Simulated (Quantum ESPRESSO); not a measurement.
# Band extrema and thermoelectric coefficients of ZrC (invented, zincblende type), part 5 of 6

How do electrons and holes move in ZrC (invented, zincblende type)? Find the band edges, their curvature and the transport coefficients against doping.

Quantum ESPRESSO 7.5; DFT PBE, scalar-relativistic, plane waves, PseudoDojo stringent norm-conserving pseudopotentials.

So far, gap on the ground-state mesh (eV): step 2 (a first look on a coarse mesh) 0.588; step 3 (relaxing the structure) 0.490. The relaxed cell has a = 5.092 Å (conventional setting).

## (7) Locating the extrema

An extremum need not lie on a mesh point. Small steps around each candidate give slope and curvature, and a Newton step moves towards the true extremum.

File bands.in:

```
&control
  verbosity = 'high'
   calculation = 'bands'
   prefix = 'x'
   outdir = './tmp'
   pseudo_dir = './pseudo'
/
&system
  nbnd = 16
   ibrav = 0
   nat = 2
   ntyp = 2
   ecutwfc = 82.0
   occupations = 'fixed'
/
&electrons
  diago_full_acc = .true.
  diago_thr_init = 1.0d-9
   conv_thr = 1.0d-12
   mixing_beta = 0.7
   electron_maxstep = 100
/
ATOMIC_SPECIES
 Zr     91.2240  Zr.upf
 C      12.0110  C.upf
CELL_PARAMETERS angstrom
     0.000000000    2.545836114    2.545836114
     2.545836114    0.000000000    2.545836114
     2.545836114    2.545836114    0.000000000
ATOMIC_POSITIONS crystal
 Zr     0.000000000   0.000000000   0.000000000
 C      0.250000000   0.250000000   0.250000000
K_POINTS crystal
 57
   0.000000000  0.409090909 -0.409090909 1
   0.000000000  0.428773305 -0.389408514 1
   0.019682396  0.409090909 -0.389408514 1
   0.019682396  0.428773305 -0.409090909 1
   0.013917555  0.423008464 -0.381255798 1
  -0.013917555  0.423008464 -0.409090909 1
   0.013917555  0.436926020 -0.395173354 1
  -0.013917555  0.409090909 -0.395173354 1
      [... 49 more points cut here ...]
```

Run with:

```sh
$ OMP_NUM_THREADS=1 mpirun -n 4 pw.x -nk 4 -in bands.in > bands.out
```

The log of the run:

```text
[banner, memory and clock lines left out]
Program PWSCF v.7.5

     Atomic positions and unit cell read from directory:
     ./tmp/x.save/

     Message from routine setup:
     using ibrav=0 with symmetry is DISCOURAGED, use correct ibrav instead

     G-vector sticks info

     bravais-lattice index     =            0
     lattice parameter (alat)  =       6.8037  a.u.
     unit-cell volume          =     222.6988 (a.u.)^3
     number of atoms/cell      =            2
     number of atomic types    =            2
     number of electrons       =        16.00
     number of Kohn-Sham states=           16
     kinetic-energy cutoff     =      82.0000  Ry
     charge density cutoff     =     328.0000  Ry
     Exchange-correlation= PBE
                           (   1   4   3   4   0   0   0)

     celldm(1)=   6.803687  celldm(2)=   0.000000  celldm(3)=   0.000000
     celldm(4)=   0.000000  celldm(5)=   0.000000  celldm(6)=   0.000000

     crystal axes: (cart. coord. in units of alat)
               a(1) = (   0.000000   0.707107   0.707107 )
               a(2) = (   0.707107   0.000000   0.707107 )
               a(3) = (   0.707107   0.707107   0.000000 )

     reciprocal axes: (cart. coord. in units 2 pi/alat)
               b(1) = ( -0.707107  0.707107  0.707107 )
               b(2) = (  0.707107 -0.707107  0.707107 )
               b(3) = (  0.707107  0.707107 -0.707107 )

     PseudoPot. # 1 for Zr read from file:
     ./pseudo/Zr.upf
     Pseudo is Norm-conserving + core correction, Zval = 12.0
     Using radial grid of 1622 points,  6 beta functions with:
                l(1) =   0
                l(2) =   0
                l(3) =   1
                l(4) =   1
                l(5) =   2
                l(6) =   2

     PseudoPot. # 2 for C  read from file:
     ./pseudo/C.upf
     Pseudo is Norm-conserving + core correction, Zval =  4.0
     Using radial grid of 1248 points,  4 beta functions with:
                l(1) =   0
                l(2) =   0
                l(3) =   1
                l(4) =   1

     atomic species   valence    mass     pseudopotential
     Zr               12.00    91.22400     Zr( 1.00)
     C                 4.00    12.01100     C ( 1.00)

     24 Sym. Ops. (no inversion) found

   Cartesian axes

     site n.     atom                  positions (alat units)
         1        Zr     tau(   1) = (   0.0000000   0.0000000   0.0000000  )
         2        C      tau(   2) = (   0.3535534   0.3535534   0.3535534  )

   Crystallographic axes

     site n.     atom                  positions (cryst. coord.)
         1        Zr     tau(   1) = (  0.0000000  0.0000000  0.0000000  )
         2        C      tau(   2) = (  0.2500000  0.2500000  0.2500000  )

     number of k points=    57
                       cart. coord. in units 2pi/alat
        k(    1) = (  -0.0000000  -0.5785419   0.5785419), wk =   0.0350877
        k(    2) = (   0.0278351  -0.5785419   0.5785419), wk =   0.0350877
        k(    3) = (  -0.0000000  -0.5507068   0.5785419), wk =   0.0350877
        k(    4) = (   0.0000000  -0.5785419   0.6063770), wk =   0.0350877
        k(    5) = (   0.0196824  -0.5588595   0.5785419), wk =   0.0350877
        k(    6) = (   0.0196824  -0.5982243   0.5785419), wk =   0.0350877
        [...]

                       cryst. coord.
        k(    1) = (   0.0000000   0.4090909  -0.4090909), wk =   0.0350877
        k(    2) = (  -0.0000000   0.4287733  -0.3894085), wk =   0.0350877
        k(    3) = (   0.0196824   0.4090909  -0.3894085), wk =   0.0350877
        k(    4) = (   0.0196824   0.4287733  -0.4090909), wk =   0.0350877
        k(    5) = (   0.0139176   0.4230085  -0.3812558), wk =   0.0350877
        k(    6) = (  -0.0139176   0.4230085  -0.4090909), wk =   0.0350877
        [...]

     Dense  grid:    22227 G-vectors     FFT dimensions: (  40,  40,  40)

     Dynamical RAM for                 wfc:       0.68 MB

     Dynamical RAM for     wfc (w. buffer):       0.68 MB

     Dynamical RAM for           str. fact:       0.68 MB

     Dynamical RAM for           local pot:       0.00 MB

     Dynamical RAM for          nlocal pot:       1.11 MB

     Dynamical RAM for                qrad:       2.91 MB

     Dynamical RAM for          rho,v,vnew:       2.48 MB

     Dynamical RAM for           G-vectors:       1.44 MB

     Dynamical RAM for          h,s,v(r/c):       0.05 MB

     Dynamical RAM for          <psi|beta>:       0.01 MB

     Dynamical RAM for                 psi:       1.36 MB

     Dynamical RAM for                hpsi:       1.36 MB

     Dynamical RAM for      wfcinit/wfcrot:       1.37 MB

     The potential is recalculated from file :
     ./tmp/x.save/charge-density

     Starting wfcs are   14 randomized atomic wfcs +    2 random wfcs

     Band Structure Calculation
     Davidson diagonalization with overlap

     Computing kpt #:     1  of    15 on this pool

     Computing kpt #:     2  of    15 on this pool

     Computing kpt #:     3  of    15 on this pool

     Computing kpt #:     4  of    15 on this pool

     Computing kpt #:     5  of    15 on this pool

     Computing kpt #:     6  of    15 on this pool

     Computing kpt #:     7  of    15 on this pool

     Computing kpt #:     8  of    15 on this pool

     Computing kpt #:     9  of    15 on this pool

     Computing kpt #:    10  of    15 on this pool

     Computing kpt #:    11  of    15 on this pool

     Computing kpt #:    12  of    15 on this pool

     Computing kpt #:    13  of    15 on this pool

     Computing kpt #:    14  of    15 on this pool

     Computing kpt #:    15  of    15 on this pool

     ethr =  1.00E-09,  avg # of iterations = 28.4

     End of band structure calculation

          k =-0.0000-0.5785 0.5785 (  2816 PWs)   bands (ev):

   -37.1620 -15.5025 -15.3280 -15.2606   2.5934   7.5284  10.4612  10.5469
    11.2658  14.5767  14.8215  16.7682  17.1009  22.5348  23.4802  23.8678

          k = 0.0278-0.5785 0.5785 (  2813 PWs)   bands (ev):

   -37.1621 -15.5020 -15.3268 -15.2601   2.5891   7.5298  10.4477  10.4973
    11.3182  14.5887  14.8158  16.7687  17.1311  22.4012  23.5228  23.9224

          k =-0.0000-0.5507 0.5785 (  2814 PWs)   bands (ev):

   -37.1621 -15.4949 -15.3372 -15.2575   2.5909   7.6105  10.3454  10.5137
    11.2715  14.4542  14.8737  16.8685  17.2194  22.4196  23.5444  23.6634

          k = 0.0000-0.5785 0.6064 (  2810 PWs)   bands (ev):

   -37.1619 -15.5089 -15.3190 -15.2643   2.5954   7.4604  10.4862  10.6361
    11.2796  14.6129  14.8706  16.6142  17.0337  22.6498  23.4134  24.0735

     [... levels at further points cut ...]
          k = 0.5785-0.0197 0.0197 (  2794 PWs)   bands (ev):

   -37.1657 -15.5065 -15.2665 -15.2649   2.4904   7.1767  10.4635  10.4753
    11.4124  15.0837  15.7923  16.4312  16.5387  21.2150  24.2412  25.3078

     XML data file, pseudopotentials, collected wavefunctions
```

Wall time 5.2 s (4 MPI ranks of Arm Neoverse V2, shared host); peak memory 0.09 GiB.

## (8) Locating the extrema

Changes to bands.in since step 7:

```diff
@@ -34,10 +34,10 @@
  57
-   0.000000000  0.409090909 -0.409090909 1
-   0.000000000  0.428773305 -0.389408514 1
-   0.019682396  0.409090909 -0.389408514 1
-   0.019682396  0.428773305 -0.409090909 1
-   0.013917555  0.423008464 -0.381255798 1
-  -0.013917555  0.423008464 -0.409090909 1
-   0.013917555  0.436926020 -0.395173354 1
-  -0.013917555  0.409090909 -0.395173354 1
+   0.000000000  0.407601396 -0.407601396 1
+   0.000000000  0.414162195 -0.401040598 1
+   0.006560799  0.407601396 -0.401040598 1
+   0.006560799  0.414162195 -0.407601396 1
+   0.004639185  0.412240581 -0.398323026 1
+  -0.004639185  0.412240581 -0.407601396 1
+   0.004639185  0.416879767 -0.402962211 1
+  -0.004639185  0.407601396 -0.402962211 1
       [... 49 more points cut here ...]
```

The log of the run:

```text
[banner, memory and clock lines left out]
Program PWSCF v.7.5

     Atomic positions and unit cell read from directory:
     ./tmp/x.save/

     Message from routine setup:
     using ibrav=0 with symmetry is DISCOURAGED, use correct ibrav instead

     G-vector sticks info

     bravais-lattice index     =            0
     lattice parameter (alat)  =       6.8037  a.u.
     unit-cell volume          =     222.6988 (a.u.)^3
     number of atoms/cell      =            2
     number of atomic types    =            2
     number of electrons       =        16.00
[...]
k = 0.0093-0.5764 0.5764 (  2814 PWs)   bands (ev):

   -37.1620 -15.5014 -15.3292 -15.2600   2.5926   7.5400  10.4505  10.5298
[...]
k =-0.0000-0.5672 0.5764 (  2814 PWs)   bands (ev):

[...]
k = 0.0000-0.5764 0.5857 (  2814 PWs)   bands (ev):

[...]
[... levels at further points cut ...]
          k = 0.5936-0.0066 0.0066 (  2790 PWs)   bands (ev):

   -37.1648 -15.5135 -15.2680 -15.2678   2.5124   7.1624  10.5412  10.5425
    11.3934  15.1192  15.7876  16.3236  16.3371  21.4388  24.2885  25.2606

     XML data file, pseudopotentials, collected wavefunctions
```

It took 5.1 s on 4 MPI ranks; peak memory 0.09 GiB.

## (9) Curvature at the band edges

Central differences along 13 directions give the curvature at each extremum. Two step lengths are used, which the caption names.

Changes to bands.in since step 8:

```diff
@@ -33,11 +33,11 @@
 K_POINTS crystal
- 57
-   0.000000000  0.407601396 -0.407601396 1
-   0.000000000  0.414162195 -0.401040598 1
-   0.006560799  0.407601396 -0.401040598 1
-   0.006560799  0.414162195 -0.407601396 1
-   0.004639185  0.412240581 -0.398323026 1
-  -0.004639185  0.412240581 -0.407601396 1
-   0.004639185  0.416879767 -0.402962211 1
-  -0.004639185  0.407601396 -0.402962211 1
-      [... 49 more points cut here ...]
+ 212
+   0.000000000  0.407232543 -0.407232543 1
+   0.000000000  0.423439839 -0.391025247 1
+   0.016207296  0.407232543 -0.391025247 1
+   0.016207296  0.423439839 -0.407232543 1
+   0.011460289  0.418692832 -0.384311965 1
+  -0.011460289  0.418692832 -0.407232543 1
+   0.011460289  0.430153121 -0.395772254 1
+  -0.011460289  0.407232543 -0.395772254 1
+      [... 204 more points cut here ...]
```

The log of the run:

```text
[banner, memory and clock lines left out]
Program PWSCF v.7.5

     Atomic positions and unit cell read from directory:
     ./tmp/x.save/

     Message from routine setup:
     using ibrav=0 with symmetry is DISCOURAGED, use correct ibrav instead

     G-vector sticks info

     bravais-lattice index     =            0
     lattice parameter (alat)  =       6.8037  a.u.
     unit-cell volume          =     222.6988 (a.u.)^3
     number of atoms/cell      =            2
     number of atomic types    =            2
     number of electrons       =        16.00
     number of Kohn-Sham states=           16
     kinetic-energy cutoff     =      82.0000  Ry
     charge density cutoff     =     328.0000  Ry
     Exchange-correlation= PBE
                           (   1   4   3   4   0   0   0)

     celldm(1)=   6.803687  celldm(2)=   0.000000  celldm(3)=   0.000000
     celldm(4)=   0.000000  celldm(5)=   0.000000  celldm(6)=   0.000000

     crystal axes: (cart. coord. in units of alat)
               a(1) = (   0.000000   0.707107   0.707107 )
               a(2) = (   0.707107   0.000000   0.707107 )
               a(3) = (   0.707107   0.707107   0.000000 )

     reciprocal axes: (cart. coord. in units 2 pi/alat)
               b(1) = ( -0.707107  0.707107  0.707107 )
               b(2) = (  0.707107 -0.707107  0.707107 )
               b(3) = (  0.707107  0.707107 -0.707107 )

     PseudoPot. # 1 for Zr read from file:
     ./pseudo/Zr.upf
     Pseudo is Norm-conserving + core correction, Zval = 12.0
     Using radial grid of 1622 points,  6 beta functions with:
                l(1) =   0
                l(2) =   0
                l(3) =   1
                l(4) =   1
                l(5) =   2
                l(6) =   2

     PseudoPot. # 2 for C  read from file:
     ./pseudo/C.upf
     Pseudo is Norm-conserving + core correction, Zval =  4.0
     Using radial grid of 1248 points,  4 beta functions with:
                l(1) =   0
                l(2) =   0
                l(3) =   1
                l(4) =   1

     atomic species   valence    mass     pseudopotential
     Zr               12.00    91.22400     Zr( 1.00)
     C                 4.00    12.01100     C ( 1.00)

     24 Sym. Ops. (no inversion) found

   Cartesian axes

     site n.     atom                  positions (alat units)
         1        Zr     tau(   1) = (   0.0000000   0.0000000   0.0000000  )
         2        C      tau(   2) = (   0.3535534   0.3535534   0.3535534  )

   Crystallographic axes

     site n.     atom                  positions (cryst. coord.)
         1        Zr     tau(   1) = (  0.0000000  0.0000000  0.0000000  )
         2        C      tau(   2) = (  0.2500000  0.2500000  0.2500000  )

     number of k points=   212
                       cart. coord. in units 2pi/alat
        k(    1) = (  -0.0000000  -0.5759138   0.5759138), wk =   0.0094340
        k(    2) = (   0.0229206  -0.5759138   0.5759138), wk =   0.0094340
        k(    3) = (  -0.0000000  -0.5529932   0.5759138), wk =   0.0094340
        k(    4) = (  -0.0000000  -0.5759138   0.5988344), wk =   0.0094340
        k(    5) = (   0.0162073  -0.5597065   0.5759138), wk =   0.0094340
        k(    6) = (   0.0162073  -0.5921211   0.5759138), wk =   0.0094340
        [...]

                       cryst. coord.
        k(    1) = (   0.0000000   0.4072325  -0.4072325), wk =   0.0094340
        k(    2) = (  -0.0000000   0.4234398  -0.3910252), wk =   0.0094340
        k(    3) = (   0.0162073   0.4072325  -0.3910252), wk =   0.0094340
        k(    4) = (   0.0162073   0.4234398  -0.4072325), wk =   0.0094340
        k(    5) = (   0.0114603   0.4186928  -0.3843120), wk =   0.0094340
        k(    6) = (  -0.0114603   0.4186928  -0.4072325), wk =   0.0094340
        [...]

     Dense  grid:    22227 G-vectors     FFT dimensions: (  40,  40,  40)

     Dynamical RAM for                 wfc:       0.68 MB

     Dynamical RAM for     wfc (w. buffer):       0.68 MB

     Dynamical RAM for           str. fact:       0.68 MB

     Dynamical RAM for           local pot:       0.00 MB

     Dynamical RAM for          nlocal pot:       1.11 MB

     Dynamical RAM for                qrad:       2.91 MB

     Dynamical RAM for          rho,v,vnew:       2.48 MB

     Dynamical RAM for           G-vectors:       1.44 MB

     Dynamical RAM for          h,s,v(r/c):       0.05 MB

     Dynamical RAM for          <psi|beta>:       0.01 MB

     Dynamical RAM for                 psi:       1.36 MB

     Dynamical RAM for                hpsi:       1.36 MB

     Dynamical RAM for      wfcinit/wfcrot:       1.37 MB

     The potential is recalculated from file :
     ./tmp/x.save/charge-density

     Starting wfcs are   14 randomized atomic wfcs +    2 random wfcs

     Band Structure Calculation
     Davidson diagonalization with overlap

     Computing kpt #:     1  of    53 on this pool

     Computing kpt #:     2  of    53 on this pool

     Computing kpt #:     3  of    53 on this pool

     Computing kpt #:     4  of    53 on this pool

     Computing kpt #:     5  of    53 on this pool

     Computing kpt #:     6  of    53 on this pool

     Computing kpt #:     7  of    53 on this pool

     Computing kpt #:     8  of    53 on this pool

     Computing kpt #:     9  of    53 on this pool

     Computing kpt #:    10  of    53 on this pool

     Computing kpt #:    11  of    53 on this pool

     Computing kpt #:    12  of    53 on this pool

     Computing kpt #:    13  of    53 on this pool

     Computing kpt #:    14  of    53 on this pool

     Computing kpt #:    15  of    53 on this pool

     Computing kpt #:    16  of    53 on this pool

[...]
Computing kpt #:    46  of    53 on this pool

     Computing kpt #:    47  of    53 on this pool

     Computing kpt #:    48  of    53 on this pool

     Computing kpt #:    49  of    53 on this pool

     Computing kpt #:    50  of    53 on this pool

     Computing kpt #:    51  of    53 on this pool

     Computing kpt #:    52  of    53 on this pool

     Computing kpt #:    53  of    53 on this pool

     ethr =  1.00E-09,  avg # of iterations = 28.2

     End of band structure calculation

          k =-0.0000-0.5759 0.5759 (  2816 PWs)   bands (ev):

   -37.1620 -15.5012 -15.3297 -15.2599   2.5929   7.5427  10.4497  10.5328
    11.2654  14.5584  14.8255  16.7927  17.1178  22.5127  23.4928  23.8288

          k = 0.0229-0.5759 0.5759 (  2811 PWs)   bands (ev):

   -37.1621 -15.5009 -15.3289 -15.2596   2.5901   7.5437  10.4406  10.4986
    11.3020  14.5668  14.8210  16.7928  17.1384  22.4209  23.5211  23.8679

          k =-0.0000-0.5530 0.5759 (  2814 PWs)   bands (ev):

   -37.1621 -15.4950 -15.3373 -15.2573   2.5907   7.6100  10.3575  10.5010
    11.2721  14.4608  14.8670  16.8793  17.2093  22.4159  23.5469  23.6601

          k =-0.0000-0.5759 0.5988 (  2814 PWs)   bands (ev):

   -37.1619 -15.5066 -15.3222 -15.2630   2.5948   7.4848  10.4726  10.6106
    11.2725  14.6007  14.8494  16.6680  17.0623  22.6098  23.4366  23.9990

     [... levels at further points cut ...]
          k =-0.6806-0.0265-0.0265 (  2785 PWs)   bands (ev):

   -37.1619 -15.5346 -15.2792 -15.2760   2.5873   7.1630  10.7518  10.7548
    11.4136  15.1730  15.2798  16.0219  16.1238  22.7107  23.5204  25.1495

     XML data file, pseudopotentials, collected wavefunctions
```

Elapsed: 16 s, on 4 MPI ranks; peak memory 0.09 GiB.

This step gave:

```yaml
gap: 0.4836 eV
least_direct_gap_at_the_extrema: 0.5569 eV
```

Principal masses from central differences at 0.008 and 0.03 1/Å; none where several bands meet, where no mass tensor could be fitted or where the gap at the point is too small for a parabola; 0.04 and 0.08 1/Å away from Γ, extrapolated to zero step, since the plane-wave count jumps with k; further search points (duplicates, points on the flank of a listed extremum, points without a mass tensor) are left out. Band extrema:

| band | point | k1 | k2 | k3 | valleys in the zone | degeneracy | E - E_VBM (eV) | direct gap there (eV) | m1 (m_e) | m2 (m_e) | m3 (m_e) | DOS mass of one valley (m_e) | conductivity mass (m_e) | non-parabolicity (1/eV) |
| --- | --- | --- | --- | --- | --- | --- | --- | --- | --- | --- | --- | --- | --- | --- |
| conduction | (0.1,-0.56,-0.35) | 0.0953 | 0.4439 | -0.3486 | 24 | 1 | 0.4836 | 0.5569 | 0.208 | 0.369 | 10.1 | 0.92 | 0.394 | - |
| conduction | Γ-X 0.84 | 0 | 0.4177 | 0.4177 | 6 | 1 | 0.6101 | 0.8593 | 0.479 | 0.479 | 1.75 | 0.737 | 0.632 | - |
| valence | X | 0 | 0.5 | 0.5 | 3 | 2 | 0 | 0.6371 | - | - | - | - | - | - |

Cartesian directions of the cell. Directional masses, by row:

| band | point | branch from the edge | offset from the edge (eV) | m along 100 (m_e) | m along 010 (m_e) | m along 001 (m_e) | m along 110 (m_e) | m along 101 (m_e) | m along 011 (m_e) | m along 111 (m_e) |
| --- | --- | --- | --- | --- | --- | --- | --- | --- | --- | --- |
| conduction | (0.1,-0.56,-0.35) | 1 | 0 | 0.208 | 2.31 | 0.422 | 0.381 | 0.279 | 1.9 | 0.512 |
| conduction | Γ-X 0.84 | 1 | 0 | 1.74 | 0.479 | 0.479 | 0.752 | 0.752 | 0.479 | 0.632 |
| valence | X | 1 | 0 | 0.575 | 19.2 | 19.2 | 1.12 | 1.12 | 1.59 | 0.998 |
| valence | X | 2 | 0 | 0.575 | 0.65 | 0.65 | 0.609 | 0.609 | 1.04 | 0.821 |

The refined gap is 0.484 eV, 7 meV under the value on the ground-state mesh, which misses an extremum.

(Part 5 of 6 ends here.)

[Launcher and loader lines and one remark on files are left out of these logs.]

[Logs are printed without paths, hosts, clocks, repeated set-up lines and the standing remarks that a program may print on its own settings, such as how far it seeks lower states.]

[Hosts, paths, dates, database ids (printed as entryN), source tags and the programs' standing remarks are cut or masked in the printed files.]
